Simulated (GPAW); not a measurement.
# 1T-HfS2 monolayer in an electric field, part 2 of 2

Wanted: the out-of-plane polarisability of 1T-HfS2 monolayer.

GPAW 26.7.0; GPAW, PAW setups; layer in a repeated cell with vacuum, relaxation of atoms and in-plane cell (the session's first sound run).

So far. Step 5 (In a field): The dipole is now -0.0299 e Å, against -2.2e-4 in the run without a field. Step 8 (Field on): The dipole is now 0.0299 e Å, against -2.2e-4 in the run without a field.

## Step 9: In a field

run.py reads:

```python
import json
import numpy as np
from ase import Atoms
from gpaw import GPAW, PW
from gpaw.external import ConstantElectricField

slab = Atoms(
    ['S', 'Hf', 'S'],
    positions=[
        [1.82652, 1.05454, 9.00000],
        [-0.00000, 0.00000, 10.44824],
        [0.00000, 2.10908, 11.89649]],
    cell=[[3.65304, 0.0, 0.0], [-1.82652, 3.16362, 0.0], [0.0, 0.0, 20.8965]],
    pbc=[True, True, False])

slab.calc = GPAW(mode=PW(400), xc='PBE', kpts={'size': (9, 9, 1), 'gamma': True},
                 occupations={'name': 'fermi-dirac', 'width': 0.05}, nbands='160%',
                 convergence={'density': 1e-05}, maxiter=200,
                 poissonsolver={'dipolelayer': 'xy'},
                 external=ConstantElectricField(0.2, [0, 0, 1]),
                 symmetry={'tolerance': 1e-3}, txt='slab.txt')
result = {}
energy = slab.get_potential_energy()
fermi = slab.calc.get_fermi_level()
v = slab.calc.get_electrostatic_potential().mean((0, 1)) - fermi
n = slab.calc.get_pseudo_density().mean((0, 1))
L = slab.cell[2, 2]
z = np.arange(len(v)) * L / len(v)
low, high = slab.positions[:, 2].min(), slab.positions[:, 2].max()
below, above = np.interp([low - 6.8, high + 6.8], z, v)
slopes = [np.interp(x, z, np.gradient(v, z)) for x in (low - 6.8, high + 6.8)]
eps = np.array([[slab.calc.get_eigenvalues(k, s) for k in range(len(slab.calc.get_ibz_k_points()))]
                for s in range(slab.calc.get_number_of_spins())]) - fermi
top, bottom = eps[eps < 0].max(), eps[eps > 0].min()
dipole = slab.get_dipole_moment()[2]
print(f'energy {energy:.4f} eV, Fermi level {fermi:.4f} eV, dipole {dipole:.5f} e A')
print(f'potential 6.8 A off the faces, from the Fermi level: lower {below:.4f} eV, upper {above:.4f} eV')
print(f'slope of the potential there: lower {slopes[0]:.5f}, upper {slopes[1]:.5f} eV/A')
print(f'nearest levels on the mesh: {top:.4f} and {bottom:.4f} eV')
print('magnetic moment', round(slab.get_magnetic_moment(), 3))
result.update(energy=energy, fermi=fermi, dipole=dipole, below=below, above=above, slopes=slopes, edges=[top, bottom],
              z=z.tolist(), v=v.tolist(), n=n.tolist(), positions=slab.positions.tolist(),
              forces=slab.get_forces(apply_constraint=False).tolist(), moments=slab.get_magnetic_moments().tolist())
json.dump(result, open('result.json', 'w'))
```

On the command line:

```
$ OMP_NUM_THREADS=1 OPENBLAS_NUM_THREADS=1 python run.py
```

It took 83 s on 1 thread of Arm Neoverse V2, shared host; peak memory 0.28 GiB.

Table of electrostatic potential energy of an electron (without an applied field's), less the Fermi level, planar mean by z:

```
z (Å)  electrostatic potential energy of an electron (without an applied field's), less the Fermi level, planar mean (eV)
  0.0                                                                                                                5.79
  0.5                                                                                                                6.25
  1.0                                                                                                                6.25
  1.5                                                                                                                6.25
  2.0                                                                                                                6.25
  2.5                                                                                                                6.25
  3.0                                                                                                                6.25
  3.5                                                                                                                6.25
  4.0                                                                                                                6.25
  4.5                                                                                                                6.25
  5.0                                                                                                                6.25
  5.5                                                                                                                6.25
  6.0                                                                                                                6.25
  6.5                                                                                                                6.24
  7.0                                                                                                                6.18
  7.5                                                                                                                5.89
  8.0                                                                                                                4.51
  8.5                                                                                                               -1.62
  9.0                                                                                                               -13.2
  9.5                                                                                                               -6.60
 10.0                                                                                                               -10.6
 10.5                                                                                                               -17.1
 11.0                                                                                                               -8.87
 11.5                                                                                                               -8.20
 12.0                                                                                                               -12.5
 12.5                                                                                                              -0.351
 13.0                                                                                                                4.14
 13.5                                                                                                                5.08
 14.0                                                                                                                5.27
 14.5                                                                                                                5.31
 15.0                                                                                                                5.32
 15.5                                                                                                                5.32
 16.0                                                                                                                5.32
 16.5                                                                                                                5.32
 17.0                                                                                                                5.32
 17.5                                                                                                                5.32
 18.0                                                                                                                5.32
 18.5                                                                                                                5.32
 19.0                                                                                                                5.32
 19.5                                                                                                                5.32
 20.0                                                                                                                5.32
 20.5                                                                                                                5.34
```

The dipole is now 0.0598 e Å, against -2.2e-4 in the run without a field.

## Step 10: Field on

Edit run.py of step 9 so:

```diff
@@ -19,3 +19,3 @@
                  poissonsolver={'dipolelayer': 'xy'},
-                 external=ConstantElectricField(0.2, [0, 0, 1]),
+                 external=ConstantElectricField(0.3, [0, 0, 1]),
                  symmetry={'tolerance': 1e-3}, txt='slab.txt')
```

The job ended after 85 s (1 thread; peak memory 0.28 GiB).

Table of electrostatic potential energy of an electron (without an applied field's), less the Fermi level, planar mean by z:

z (Å), electrostatic potential energy of an electron (without an applied field's), less the Fermi level, planar mean (eV) and a bar from the least value:
```
      0.0        5.8 #############################
      0.5        6.5 ##############################
      1.0        6.5 ##############################
      1.5        6.5 ##############################
      2.0        6.5 ##############################
      2.5        6.5 ##############################
      3.0        6.5 ##############################
      3.5        6.5 ##############################
      4.0        6.5 ##############################
      4.5        6.5 ##############################
      5.0        6.5 ##############################
      5.5        6.5 ##############################
      6.0        6.5 ##############################
      6.5        6.5 ##############################
      7.0        6.4 ##############################
      7.5        6.1 ##############################
      8.0        4.7 ############################
      8.5       -1.4 ####################
      9.0      -13.0 #####
      9.5       -6.5 #############
     10.0      -10.6 ########
     10.5      -17.1 
     11.0       -8.9 ##########
     11.5       -8.3 ###########
     12.0      -12.7 ######
     12.5       -0.5 #####################
     13.0        3.9 ###########################
     13.5        4.9 ############################
     14.0        5.0 ############################
     14.5        5.1 ############################
     15.0        5.1 ############################
     15.5        5.1 ############################
     16.0        5.1 ############################
     16.5        5.1 ############################
     17.0        5.1 ############################
     17.5        5.1 ############################
     18.0        5.1 ############################
     18.5        5.1 ############################
     19.0        5.1 ############################
     19.5        5.1 ############################
     20.0        5.1 ############################
     20.5        5.1 ############################
```

The dipole is now 0.0897 e Å, against -2.2e-4 in the run without a field.

## Step 11: The series

The members are put on one axis.

This step: induced dipole against applied field (GPAW 26.7.0).

Dipole along the normal against field:

```
field (V/Å)  dipole along the normal (e·Å)
     -0.200                        -0.0598
     -0.100                        -0.0299
     -0.050                        -0.0150
      0.000                        -2.2e-4
      0.050                         0.0149
      0.100                         0.0299
      0.200                         0.0598
      0.300                         0.0897
```

## Step 12: What came out

- work function, both faces (Fermi level placed in the gap by the smearing): 5.79 eV
- ionisation energy from the upper face (highest filled level on the mesh): 6.43 eV
- electron affinity from the upper face (lowest empty Kohn-Sham level on the mesh): 5.09 eV
- dipole along the normal: -2.2e-4 e Å
- induced dipole per field: 0.299 e Å per V/Å
- out-of-plane polarisability per area, α/(ε0 A): 4.68 Å

The field induces 0.299 e Å per V/Å, a polarisable thickness α/(ε0 A) of 4.68 Å beside 2.90 Å between the outermost nuclei. A perfect conductor would give the distance between its two image planes; a dielectric of thickness t gives t(1 - 1/ε). The levels nearest the Fermi level on the mesh lie 1.34 eV apart, so the slab is gapped there: the smearing puts the Fermi level inside the gap, and from either face the ionisation energy is the work function plus 0.64 eV. Both are Kohn-Sham levels on the mesh, and semilocal gaps are too small, so the affinity tends to come out too large and the ionisation energy too small. The induced dipole is linear in the field over this range. With elements this heavy, spin-orbit coupling can move band edges by tenths of an eV. The small printed dipole stands for a step of 3.4 meV from the lower to the upper face, and the probes find 2.1 meV; values this small are near the numerical noise of both. The layer's cell and atoms come from the relaxation; spin-orbit coupling and temperature are left out.

[Logs are printed without paths, hosts, clocks, repeated set-up lines and the standing remarks that a program may print on its own settings, such as how far it seeks lower states.]

[Hosts, paths, dates, database ids (printed as entryN), source tags and the programs' standing remarks are cut or masked in the printed files.]
